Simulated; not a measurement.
# The (110) face of zinc-blende AlP (22-atom slab): surface electronic structure, part 2 of 3

Aim: the bands that angle-resolved photoemission would see on the (110) face of zinc-blende AlP (22-atom slab), and the vacuum level.

DFT, PBEsol, plane-wave PAW, scalar-relativistic; PAW set soft_1.

So far, gap on the k-mesh (eV): step 2 (relaxation) 1.06.

## (3) Bands by layer

The main run: bands along the zone's path, each state's share in the top and middle regions, the DOS and the planar potential.

Input file input.yaml:

```yaml
crystal:
  lattice:
    - [3.8629243456, 0.0, 0.0]
    - [0.0, 5.463, 0.0]
    - [0.0, 0.0, 33.6146217281]
  atoms:
    - { symbol: P, position: [0.5, 0.2779963726, 0.7932245944] }
    - { symbol: Al, position: [0.0, 0.0753350956, 0.7739453676] }
    - { symbol: Al, position: [0.5, 0.4969708425, 0.7326595067] }
    - { symbol: P, position: [1.0, 0.7477705706, 0.7295727629] }
    - { symbol: Al, position: [0.0, 0.002024181, 0.671963885] }
    - { symbol: P, position: [0.5, 0.2547521055, 0.673181822] }
    - { symbol: Al, position: [0.5, 0.5, 0.614917978] }
    - { symbol: P, position: [1.0, 0.75, 0.614917978] }
    - { symbol: Al, position: [0.0, 0.0, 0.557458989] }
    - { symbol: P, position: [0.5, 0.25, 0.557458989] }
    - { symbol: Al, position: [0.5, 0.5, 0.5] }
    - { symbol: P, position: [1.0, 0.75, 0.5] }
    - { symbol: Al, position: [0.0, 0.0, 0.442541011] }
    - { symbol: P, position: [0.5, 0.25, 0.442541011] }
    - { symbol: Al, position: [0.5, 0.5, 0.385082022] }
    - { symbol: P, position: [1.0, 0.75, 0.385082022] }
    - { symbol: Al, position: [0.0, 0.002024181, 0.328036115] }
    - { symbol: P, position: [0.5, 0.2547521055, 0.326818178] }
    - { symbol: Al, position: [0.5, 0.4969708425, 0.2673404933] }
    - { symbol: P, position: [1.0, 0.7477705706, 0.2704272371] }
    - { symbol: Al, position: [0.0, 0.0753350956, 0.2260546324] }
    - { symbol: P, position: [0.5, 0.2779963726, 0.2067754056] }
kpoints:
  mp_grid: { grid: [8, 6, 1] }
scf:
  occupations: { method: fermi_dirac, width: 0.02 }
  n_extra_bands: 25
hamiltonian:
  xc: pbesol
  pseudopotentials: { kind: paw, paw: { folder: soft_1 }, xc_functional: pbe }
output:
  forces: true
  write_potential: true
  volumetric_format: []
  dos:
    projected:
      site_lists:
        layer_1: [1, 0]
        layer_2: [2, 3]
        layer_3: [4, 5]
        middle: [10, 11]
        other_layers: [6, 7, 8, 9, 12, 13, 14, 15, 16, 17, 18, 19, 20, 21]
    de: 0.05
    e_range: [-30, 12]
    method: { smearing: { sigma: 0.12, scheme: gaussian } }
  eigenstates:
    kpoints:
      - [0.5, 0.0, 0.0]
      - [0.45, 0.0, 0.0]
      - [0.4, 0.0, 0.0]
      - [0.35, 0.0, 0.0]
      - [0.3, 0.0, 0.0]
      - [0.25, 0.0, 0.0]
      # [... 28 more points ...]
      - [0.5, 0.125, 0.0]
      - [0.5, 0.0625, 0.0]
    e_range: [-8.0, 6.0]
    unfold:
      supercell_matrix: [[1, 0, 0], [0, 1, 0], [0, 0, 1]]
      layers:
        axis: 3
        edges: [0.08778, 0.298623, 0.409694, 0.590306, 0.702918, 0.912218]
```

Launch:

```console
> dft run input.yaml --threads 4 --pin off --max-ram 11264MiB --backend cpu --events-out ev --progress --plain --runs-dir out
```

Numbers of over 12 decimals in the logs are rounded to 6 here.

The log of the run:

```text
[...]
Crystal: 22 atoms, lattice volume = 709.375 Å³
Basis set: ecut = 420 eV, 13927 PW (Γ), exchange–correlation on 54×80×450 points (8 copies of the dense FFT grid, shifted against one another)
Bands: 69, of which v1, the nominal top of the filled ones, is band 44 counted from 1 (43 counted from 0)
Symmetry: 4 space group operations
[...]
k-points: 20 of 48 (time reversal used)
[...]
SCF iter   1: F=—  HF=-13925.370269 eV  |F-HF|=—  |Δ(HF+E_count)|=         —  Δρ=3.75e-2  dr2=1.50e1  ethr=3.10e-3  ⟨swp⟩=9.3  Hψ=8295  notcnv=0  defer=97
[...]
SCF iter  10: F=-13920.472257 eV  HF=-13920.472257 eV  |F-HF|=3.12e-8  |Δ(HF+E_count)|=   3.79e-7  Δρ=2.00e-6  dr2=5.48e-8  ethr=1.14e-10  ⟨swp⟩=24.1  Hψ=16181  notcnv=0
SCF 1 converged in 10 iterations: F = -13920.472257 eV  dr2 = 5.48e-8
[...]
NSCF: frozen V_eff on 36 k-points
[...]
SCF converged after 10 iterations
Free energy (F): -13920.472257 eV
[...]
Internal energy: -13920.472257 eV  (E = F + TS)
E sigma→0 (E₀):  -13920.472257 eV
Fermi energy:    1.571663 eV
[...]
--- Forces (eV/Å), atoms counted from 1 ---
  atom   1  P     -0.00000000     0.00225493     0.00182526
  atom   2  Al     0.00000000    -0.00225500    -0.00129413
  atom   3  Al     0.00000000     0.00003096     0.00110955
  atom   4  P     -0.00000000     0.00088512     0.00027650
  atom   5  Al     0.00000000    -0.00181943    -0.00067045
  atom   6  P      0.00000000     0.00011032    -0.00029495
  atom   7  Al     0.00000000    -0.01851646     0.09352094
  atom   8  P      0.00000000     0.01852284    -0.05844578
  atom   9  Al     0.00000000    -0.00602510     0.00563543
  atom  10  P      0.00000000     0.00358734     0.00418934
  atom  11  Al     0.00000000     0.00494300     0.00000000
  atom  12  P      0.00000000     0.00151436     0.00000000
  atom  13  Al     0.00000000    -0.00602510    -0.00563543
  atom  14  P      0.00000000     0.00358734    -0.00418934
  atom  15  Al     0.00000000    -0.01851646    -0.09352094
  atom  16  P      0.00000000     0.01852284     0.05844578
  atom  17  Al     0.00000000    -0.00181943     0.00067045
  atom  18  P      0.00000000     0.00011032     0.00029495
  atom  19  Al     0.00000000     0.00003096    -0.00110955
  atom  20  P     -0.00000000     0.00088512    -0.00027650
  atom  21  Al     0.00000000    -0.00225500     0.00129413
  atom  22  P     -0.00000000     0.00225493    -0.00182526
  max |Σ_I F_I| component: 8.41e-6 eV/Å
--- Band table (eV; the first three rows and the last of 20) ---
  k-point 0: bands = [... 40 lower, 0.9124, 0.9625, 1.0128, 1.0360, 2.5965, 2.8392, 3.1609, 3.5295, ... 21 higher]
  k-point 1: bands = [... 40 lower, 0.8187, 0.8220, 0.8413, 0.9092, 2.7626, 2.9973, 3.3196, 3.6912, ... 21 higher]
  k-point 2: bands = [... 40 lower, 0.4456, 0.4512, 0.7250, 0.7392, 3.2014, 3.3968, 3.7152, 3.9280, ... 21 higher]
  k-point 19: bands = [... 40 lower, 0.2210, 0.2507, 0.6561, 0.7293, 3.2434, 3.3603, 3.9964, 4.2761, ... 21 higher]
```

The job ended after 2.6 min (4 threads of Intel Xeon at 2.50GHz (Skylake/Cascade Lake), shared host; peak memory 2.3 GiB).

This step gave:

- free energy: -13920.4723 eV
- gap on the k-mesh: 1.065 eV
- zero of energy: valence-band maximum
- share of occupied states in no projected shell: 0.0083 of the occupied states in the window
- ionisation potential, upper face: 5.723 eV
- upper vacuum level less the lowest empty level (Kohn–Sham affinity): 4.658 eV
- ionisation potential, lower face: 5.723 eV

A(k,E), total over k along the path and E. Zero: valence-band maximum.

Ten even steps from '0' (0.0 eV⁻¹) to '9' (20.2 eV⁻¹), each cell a mean:
```
2222213455664235777777444345664333222
2111234454222222223333332234511122222
2343454522224432332345455542244343332
2234322122222245555421110011113423322
3222111012122111222100001111110022123
1111100001111110000000000000001111111
1110000000000000000000000000000001111
0000000000000000000000000000000000000
0000000000110000000000000000000000000
1111111346566664222111111111111111111
1111123432223446999877665444333221111
3333443322222334456763234433333433333
5565434444444334200036311333333354455
5432443432213221111100441123333346655
2223344322222210101121014323333321012
0023221111211100111112210000000000000
2212111111111001111111332100000000012
4433432221112232111112226553333347654
2211001111212111122221110234454541122
0000000000000000000000000000110000000
0000000000000000000000000000000000000
0000000000000000000000000000000000000
```
Columns: k along the path (Å⁻¹) from 0 to 2.78 (not evenly spaced); rows upwards: E (eV) from -7.16 to 4.88.

A(k,E), top over k along the path and E. Zero: valence-band maximum.

Ten even steps from '0' (0.01 eV⁻¹) to '9' (3.82 eV⁻¹), each cell a mean:
```
2223213445553224565676445434653222222
2112233332222333344444332333412211222
2343354422223332232333223332243344332
2233211233323344444333320001012223322
2111022122222212233310013332221001112
0001310002221110000000000000012330000
2221000000000000000000000000000003222
1000000000000000000000000000000000001
0000000000110000000000000000000000000
3332222346666666333333333333333333333
1122333433233455999865554333332322211
5544433332233444443573223433333333555
3333334454443222100015411233333332233
1111233432212211121100341123333344311
3323344222222211111122013311111110123
0013221111111101111111330000000000000
2222111111111011111111213200000000012
5443322111112222111112223354444558765
0000000001111000011110000223333320000
0000000000000000000000000000110000000
0000000000000000000000000000000000000
0000000000000000000000000000000000000
```
Columns: k along the path (Å⁻¹) from 0 to 2.78 (not evenly spaced); rows upwards: E (eV) from -7.16 to 4.88.

A(k,E), middle over k along the path and E. Zero: valence-band maximum.

Ten even steps from '0' (0.0 eV⁻¹) to '9' (6.0 eV⁻¹), each cell a mean:
```
2222213444554235788877444355555433222
2111235365331121112222221135710122222
2343443512225432331356567742154233332
2224233121111134556520000011125612222
3223210012222211110000000000000043123
3221000001111110000000000000000001323
0000000000100000000000000000000000000
0000000000000000000000000000000000000
0000000000110000000000000000000000000
0000001245555543000000000000000000000
1110123332222346999878665444433211111
1212433322222333468853244333334532221
7676444343434335300046211332333355567
6543543332212231010001431023332236766
1223344432223200001110025423434431001
0022211111110000121123100010000000000
2211000111100002211111340000000000012
3322532222122231111111127642211135543
3322011212222222222222220146665662233
0000000000000000000000000000000000000
0000000000000000000000000000000000000
0000000000000000000000000000000000000
```
Columns: k along the path (Å⁻¹) from 0 to 2.78 (not evenly spaced); rows upwards: E (eV) from -7.16 to 4.88.

Peaks of A(k,E) at the labelled points: for each region the eleven nearest the zero at most, each over 6 % of that point's highest, and the highest may be left out; weight and spread sum the levels within three half widths or 0.3 eV, so near peaks share levels. Peaks of the spectral function, the first 40 of 132 rows:

| point | weight on | E (eV) | A (1/eV) | weight near the peak | rms spread of levels (eV) |
| --- | --- | --- | --- | --- | --- |
| X | total | -1.84 | 11.61 | 5 | 0.129 |
| X | total | -1.48 | 8.933 | 4 | 0.111 |
| X | total | -1.38 | 11.06 | 4 | 0.111 |
| X | total | -1.18 | 8.388 | 4 | 0.145 |
| X | total | -1 | 7.36 | 2 | 0.089 |
| X | total | -0.5 | 8.971 | 2 | 0.035 |
| X | total | -0.46 | 8.899 | 2 | 0.035 |
| X | total | 1.08 | 7.815 | 2 | 0.05 |
| X | total | 1.16 | 7.865 | 2 | 0.05 |
| X | total | 1.7 | 6.745 | 1 | 0 |
| X | total | 2.04 | 7.098 | 2 | 0.113 |
| X | top | -2.06 | 1.604 | 0.807 | 0.182 |
| X | top | -1.84 | 2.206 | 0.634 | 0.12 |
| X | top | -1.48 | 2.538 | 1.261 | 0.105 |
| X | top | -1.32 | 3.787 | 1.261 | 0.105 |
| X | top | -1.18 | 2.343 | 1.115 | 0.122 |
| X | top | -1 | 1.209 | 0.422 | 0.084 |
| X | top | -0.5 | 3.699 | 0.822 | 0.035 |
| X | top | 1.08 | 2.596 | 0.705 | 0.049 |
| X | top | 1.16 | 2.858 | 0.705 | 0.049 |
| X | top | 1.7 | 0.317 | 0.037 | 0 |
| X | top | 2.04 | 0.842 | 0.231 | 0.113 |
| X | middle | -2.16 | 11.3 | 2.997 | 0.075 |
| X | middle | -1.82 | 2.574 | 1.496 | 0.123 |
| X | middle | -1.48 | 1.861 | 0.639 | 0.137 |
| X | middle | -1.38 | 1.327 | 0.639 | 0.137 |
| X | middle | -1.18 | 2.05 | 0.756 | 0.138 |
| X | middle | -1 | 2.424 | 0.619 | 0.088 |
| X | middle | 1.08 | 0.758 | 0.137 | 0.042 |
| X | middle | 1.7 | 3.83 | 0.587 | 0 |
| X | middle | 2.04 | 3.432 | 0.749 | 0.106 |
| X | middle | 2.28 | 2.105 | 1.141 | 0.163 |
| X | middle | 2.4 | 2.9 | 1.121 | 0.142 |
| Γ | total | -1.92 | 14 | 5 | 0.123 |
| Γ | total | -1.74 | 14.07 | 5 | 0.166 |
| Γ | total | -1.46 | 7.649 | 4 | 0.235 |
| Γ | total | -1.12 | 15.37 | 3 | 0.032 |
| Γ | total | -0.78 | 7.696 | 3 | 0.125 |
| Γ | total | -0.52 | 15 | 5 | 0.161 |
| Γ | total | -0.28 | 9.485 | 9 | 0.202 |

The DOS has structure finer than the step of the table below, so its rows give means over 1 eV, whole bins alone (the curve runs from -13.2 to 4.66 eV). Peaks (eV: height): total -9.3: 17.5, -4.9: 22.0, -1.9: 18.5, -1.4: 20.5; P 3p -4.9: 12.2, -1.9: 12.3, -1.4: 14.5, -0.3: 12.3; Al 3p -9.3: 5.06, -2.0: 5.10, -1.4: 5.07, 3.7: 5.81; P 3s -9.3: 11.1, 3.5: 1.82; Al 3s -9.7: 1.66, -4.9: 6.92, 3.5: 3.79.

DOS against E, zero at the valence-band maximum; means over each step; values in states/eV/cell:

| E (eV) | total | P 3p | Al 3p | P 3s | Al 3s |
| --- | --- | --- | --- | --- | --- |
| -12 | 0.0305 | 2.8e-4 | 0.00183 | 0.0157 | 0.0126 |
| -11 | 3.21 | 0.0943 | 0.633 | 1.60 | 0.873 |
| -10 | 10.2 | 0.283 | 2.70 | 5.80 | 1.38 |
| -9 | 8.56 | 0.128 | 2.48 | 5.48 | 0.439 |
| -8 | 4.7e-4 | 0 | 1.4e-4 | 3.1e-4 | 1.2e-5 |
| -7 | 0 | 0 | 0 | 0 | 0 |
| -6 | 0.177 | 0.0940 | 0.0368 | 0.00252 | 0.0419 |
| -5 | 12.4 | 6.84 | 1.36 | 0.467 | 3.63 |
| -4 | 5.94 | 3.30 | 0.754 | 0.552 | 1.28 |
| -3 | 10.7 | 6.58 | 2.84 | 0.432 | 0.775 |
| -2 | 15.6 | 10.3 | 4.24 | 0.313 | 0.591 |
| -1 | 16.2 | 12.1 | 3.46 | 0.207 | 0.277 |
| 0 | 4.94 | 4.18 | 0.504 | 0.130 | 0.0347 |
| 1 | 0.351 | 0.0375 | 0.232 | 0.0450 | 0.00710 |
| 2 | 3.82 | 0.542 | 2.11 | 0.416 | 0.312 |
| 3 | 11.5 | 1.94 | 4.17 | 1.19 | 2.29 |
| 4 | 14.1 | 2.68 | 4.66 | 1.24 | 2.75 |

Sums over each group's atoms; a table of it gives point samples, which can step over narrow peaks. Table of DOS of the group by E, zero at the valence-band maximum; 7 of 20 lines; values in states/eV:

| E (eV) | other layers: P 3p | other layers: Al 3p | other layers: P 3s | other layers: Al 3s | middle: P 3p | layer 2: P 3p | layer 3: P 3p |
| --- | --- | --- | --- | --- | --- | --- | --- |
| -12.0 | 0 | 0 | 0 | 0 | 0 | 0 | 0 |
| -11.5 | 0.00484 | 0.0321 | 0.200 | 0.152 | 9.7e-4 | 4.9e-4 | 5.8e-4 |
| -11.0 | 0.0688 | 0.459 | 1.13 | 0.662 | 0.0108 | 0.00604 | 0.00894 |
| -10.5 | 0.129 | 0.920 | 1.96 | 0.778 | 0.0226 | 0.0148 | 0.0225 |
| -10.0 | 0.181 | 1.61 | 3.37 | 0.848 | 0.0266 | 0.0246 | 0.0272 |
| -9.5 | 0.183 | 2.78 | 6.10 | 0.792 | 0.0234 | 0.0332 | 0.0190 |
| -9.0 | 0.0592 | 1.25 | 2.74 | 0.147 | 9.4e-4 | 0.0117 | 0.00504 |
| -8.5 | 6.9e-4 | 0.0130 | 0.0288 | 0.00119 | 4.6e-6 | 1.3e-4 | 8.0e-5 |
| -8.0 | 0 | 0 | 0 | 0 | 0 | 0 | 0 |
| -7.5 | 0 | 0 | 0 | 0 | 0 | 0 | 0 |
| -7.0 | 0 | 0 | 0 | 0 | 0 | 0 | 0 |
| -6.5 | 0 | 0 | 0 | 0 | 0 | 0 | 0 |
| -6.0 | 5.9e-5 | 2.4e-5 | 0 | 2.6e-5 | 3.7e-6 | 9.4e-6 | 1.5e-5 |
| -5.5 | 0.823 | 0.287 | 0.0281 | 0.360 | 0.149 | 0.0899 | 0.138 |
| -5.0 | 7.38 | 1.17 | 0.376 | 4.18 | 1.31 | 0.950 | 1.07 |
| -4.5 | 3.09 | 0.632 | 0.412 | 1.41 | 0.358 | 0.701 | 0.466 |
| -4.0 | 1.57 | 0.322 | 0.296 | 0.566 | 0.208 | 0.350 | 0.177 |
| -3.5 | 2.36 | 0.872 | 0.300 | 0.455 | 0.357 | 0.388 | 0.316 |
| -3.0 | 4.87 | 2.14 | 0.288 | 0.546 | 0.756 | 0.768 | 0.726 |
| -2.5 | 5.42 | 2.35 | 0.282 | 0.513 | 0.731 | 0.768 | 0.853 |
| -2.0 | 7.80 | 3.25 | 0.189 | 0.418 | 1.37 | 0.960 | 1.24 |
| -1.5 | 8.32 | 2.88 | 0.150 | 0.290 | 1.17 | 1.06 | 1.14 |
| -1.0 | 7.93 | 2.28 | 0.109 | 0.149 | 1.32 | 0.965 | 1.01 |
| -0.5 | 5.94 | 1.02 | 0.170 | 0.0689 | 0.546 | 0.797 | 0.843 |
| 0.0 | 1.07 | 0.0885 | 0.0111 | 0.00379 | 0.134 | 0.157 | 0.168 |
| 0.5 | 1.2e-5 | 0 | 0 | 0 | 1.5e-6 | 1.6e-6 | 2.3e-6 |
| 1.0 | 0.00799 | 0.0717 | 0.0181 | 6.3e-4 | 1.9e-5 | 7.3e-4 | 7.3e-4 |
| 1.5 | 0.107 | 0.540 | 0.134 | 0.0267 | 0.00301 | 0.0189 | 0.00629 |
| 2.0 | 0.271 | 1.20 | 0.287 | 0.133 | 0.0128 | 0.0524 | 0.0267 |
| 2.5 | 0.569 | 1.74 | 0.312 | 0.496 | 0.0696 | 0.0991 | 0.0685 |
| 3.0 | 1.22 | 2.81 | 0.878 | 1.52 | 0.185 | 0.166 | 0.157 |
| 3.5 | 2.09 | 3.58 | 1.11 | 2.32 | 0.259 | 0.241 | 0.253 |
| 4.0 | 1.53 | 2.56 | 0.717 | 1.70 | 0.200 | 0.216 | 0.240 |
| 4.5 | 1.66 | 4.05 | 0.807 | 1.39 | 0.236 | 0.193 | 0.241 |

This run's widths, added to any smearing of the DOS itself: Gaussian 0.35 eV, Lorentzian 0.2 eV plus 0.03 an eV of depth. Table of intensity by binding energy, zero at the valence-band maximum; values in % of the maximum within 13 eV:

| binding energy (eV) | 21.2 eV | 100 eV | 1486.7 eV | 2150 eV | 5950 eV |
| --- | --- | --- | --- | --- | --- |
| -1.0 | 2.57 | 2.69 | 1.26 | 1.00 | 0.602 |
| -0.5 | 5.53 | 5.80 | 2.45 | 1.90 | 1.05 |
| 0.0 | 33.9 | 36.2 | 13.3 | 9.93 | 4.87 |
| 0.5 | 88.4 | 95.7 | 34.7 | 26.0 | 12.8 |
| 1.0 | 96.8 | 97.3 | 39.7 | 29.8 | 14.3 |
| 1.5 | 93.3 | 90.6 | 41.2 | 31.4 | 16.0 |
| 2.0 | 77.4 | 72.1 | 37.8 | 29.6 | 16.3 |
| 2.5 | 63.4 | 60.9 | 34.4 | 27.8 | 17.1 |
| 3.0 | 52.4 | 51.0 | 30.9 | 25.5 | 16.6 |
| 3.5 | 35.5 | 35.8 | 24.5 | 20.9 | 15.0 |
| 4.0 | 32.3 | 34.0 | 25.6 | 22.6 | 17.5 |
| 4.5 | 49.5 | 50.2 | 39.8 | 35.1 | 27.2 |
| 5.0 | 55.1 | 49.8 | 45.9 | 40.8 | 31.7 |
| 5.5 | 18.6 | 16.7 | 15.7 | 13.9 | 10.8 |
| 6.0 | 4.99 | 5.09 | 4.84 | 4.37 | 3.57 |
| 6.5 | 2.55 | 3.09 | 3.28 | 3.06 | 2.67 |
| 7.0 | 1.84 | 2.80 | 3.37 | 3.21 | 2.95 |
| 7.5 | 1.70 | 3.39 | 4.49 | 4.36 | 4.13 |
| 8.0 | 2.14 | 5.76 | 7.90 | 7.74 | 7.45 |
| 8.5 | 4.93 | 17.7 | 22.9 | 22.4 | 21.5 |
| 9.0 | 13.9 | 50.7 | 72.0 | 71.0 | 69.2 |
| 9.5 | 18.3 | 55.4 | 99.2 | 99.3 | 99.4 |
| 10.0 | 14.3 | 37.5 | 73.4 | 73.7 | 74.2 |
| 10.5 | 9.64 | 23.4 | 46.3 | 46.4 | 46.6 |
| 11.0 | 5.50 | 13.2 | 27.4 | 27.5 | 27.7 |
| 11.5 | - | 5.57 | 11.9 | 11.9 | 12.0 |
| 12.0 | - | 2.44 | 4.74 | 4.75 | 4.75 |
| 12.5 | - | 1.48 | 2.67 | 2.66 | 2.65 |
| 13.0 | - | 1.04 | 1.79 | 1.78 | 1.76 |

Maxima picked by a test of local sharpness, so broad peaks and shoulders can be missing; peaks within 0.45 eV of a curve's cut are left out. Valence peaks, by row:

| photon energy (eV) | binding energy (eV) | height (% of the maximum within 13 eV) | main shell | its share (%) |
| --- | --- | --- | --- | --- |
| 21.2 | 9.464 | 18.42 | P 3s | 52.22 |
| 21.2 | 4.814 | 60.45 | P 3p | 78.95 |
| 21.2 | 1.214 | 100 | P 3p | 93.59 |
| 21.2 | 0.5143 | 88.77 | P 3p | 96.11 |
| 100 | 9.314 | 58.11 | P 3s | 77.14 |
| 100 | 4.764 | 57.22 | P 3p | 66.07 |
| 100 | 1.164 | 100 | P 3p | 85.86 |
| 100 | 0.4643 | 96.77 | P 3p | 89.77 |
| 1487 | 9.464 | 100 | P 3s | 90.88 |
| 1487 | 4.864 | 49.66 | Al 3s | 45.3 |
| 1487 | 1.314 | 42.37 | P 3p | 78.2 |
| 2150 | 9.464 | 100 | P 3s | 91.92 |
| 2150 | 4.864 | 44.03 | Al 3s | 50.28 |
| 2150 | 1.314 | 32.1 | P 3p | 74.24 |
| 5950 | 9.464 | 100 | P 3s | 93.7 |
| 5950 | 4.864 | 34.22 | Al 3s | 60.64 |
| 5950 | 2.614 | 17.2 | P 3s | 36.27 |

(Part 2 of 3 ends here.)

[Logs are printed without paths, hosts, clocks, repeated set-up lines and the standing remarks that a program may print on its own settings, such as how far it seeks lower states.]

[Hosts, paths, dates, database ids (printed as entryN), source tags and the programs' standing remarks are cut or masked in the printed files.]

[Maps of the electrostatic potential energy from the program leave out the sawtooth potential of an applied field or a dipole correction, so their vacuum need not be flat; work functions include it.]
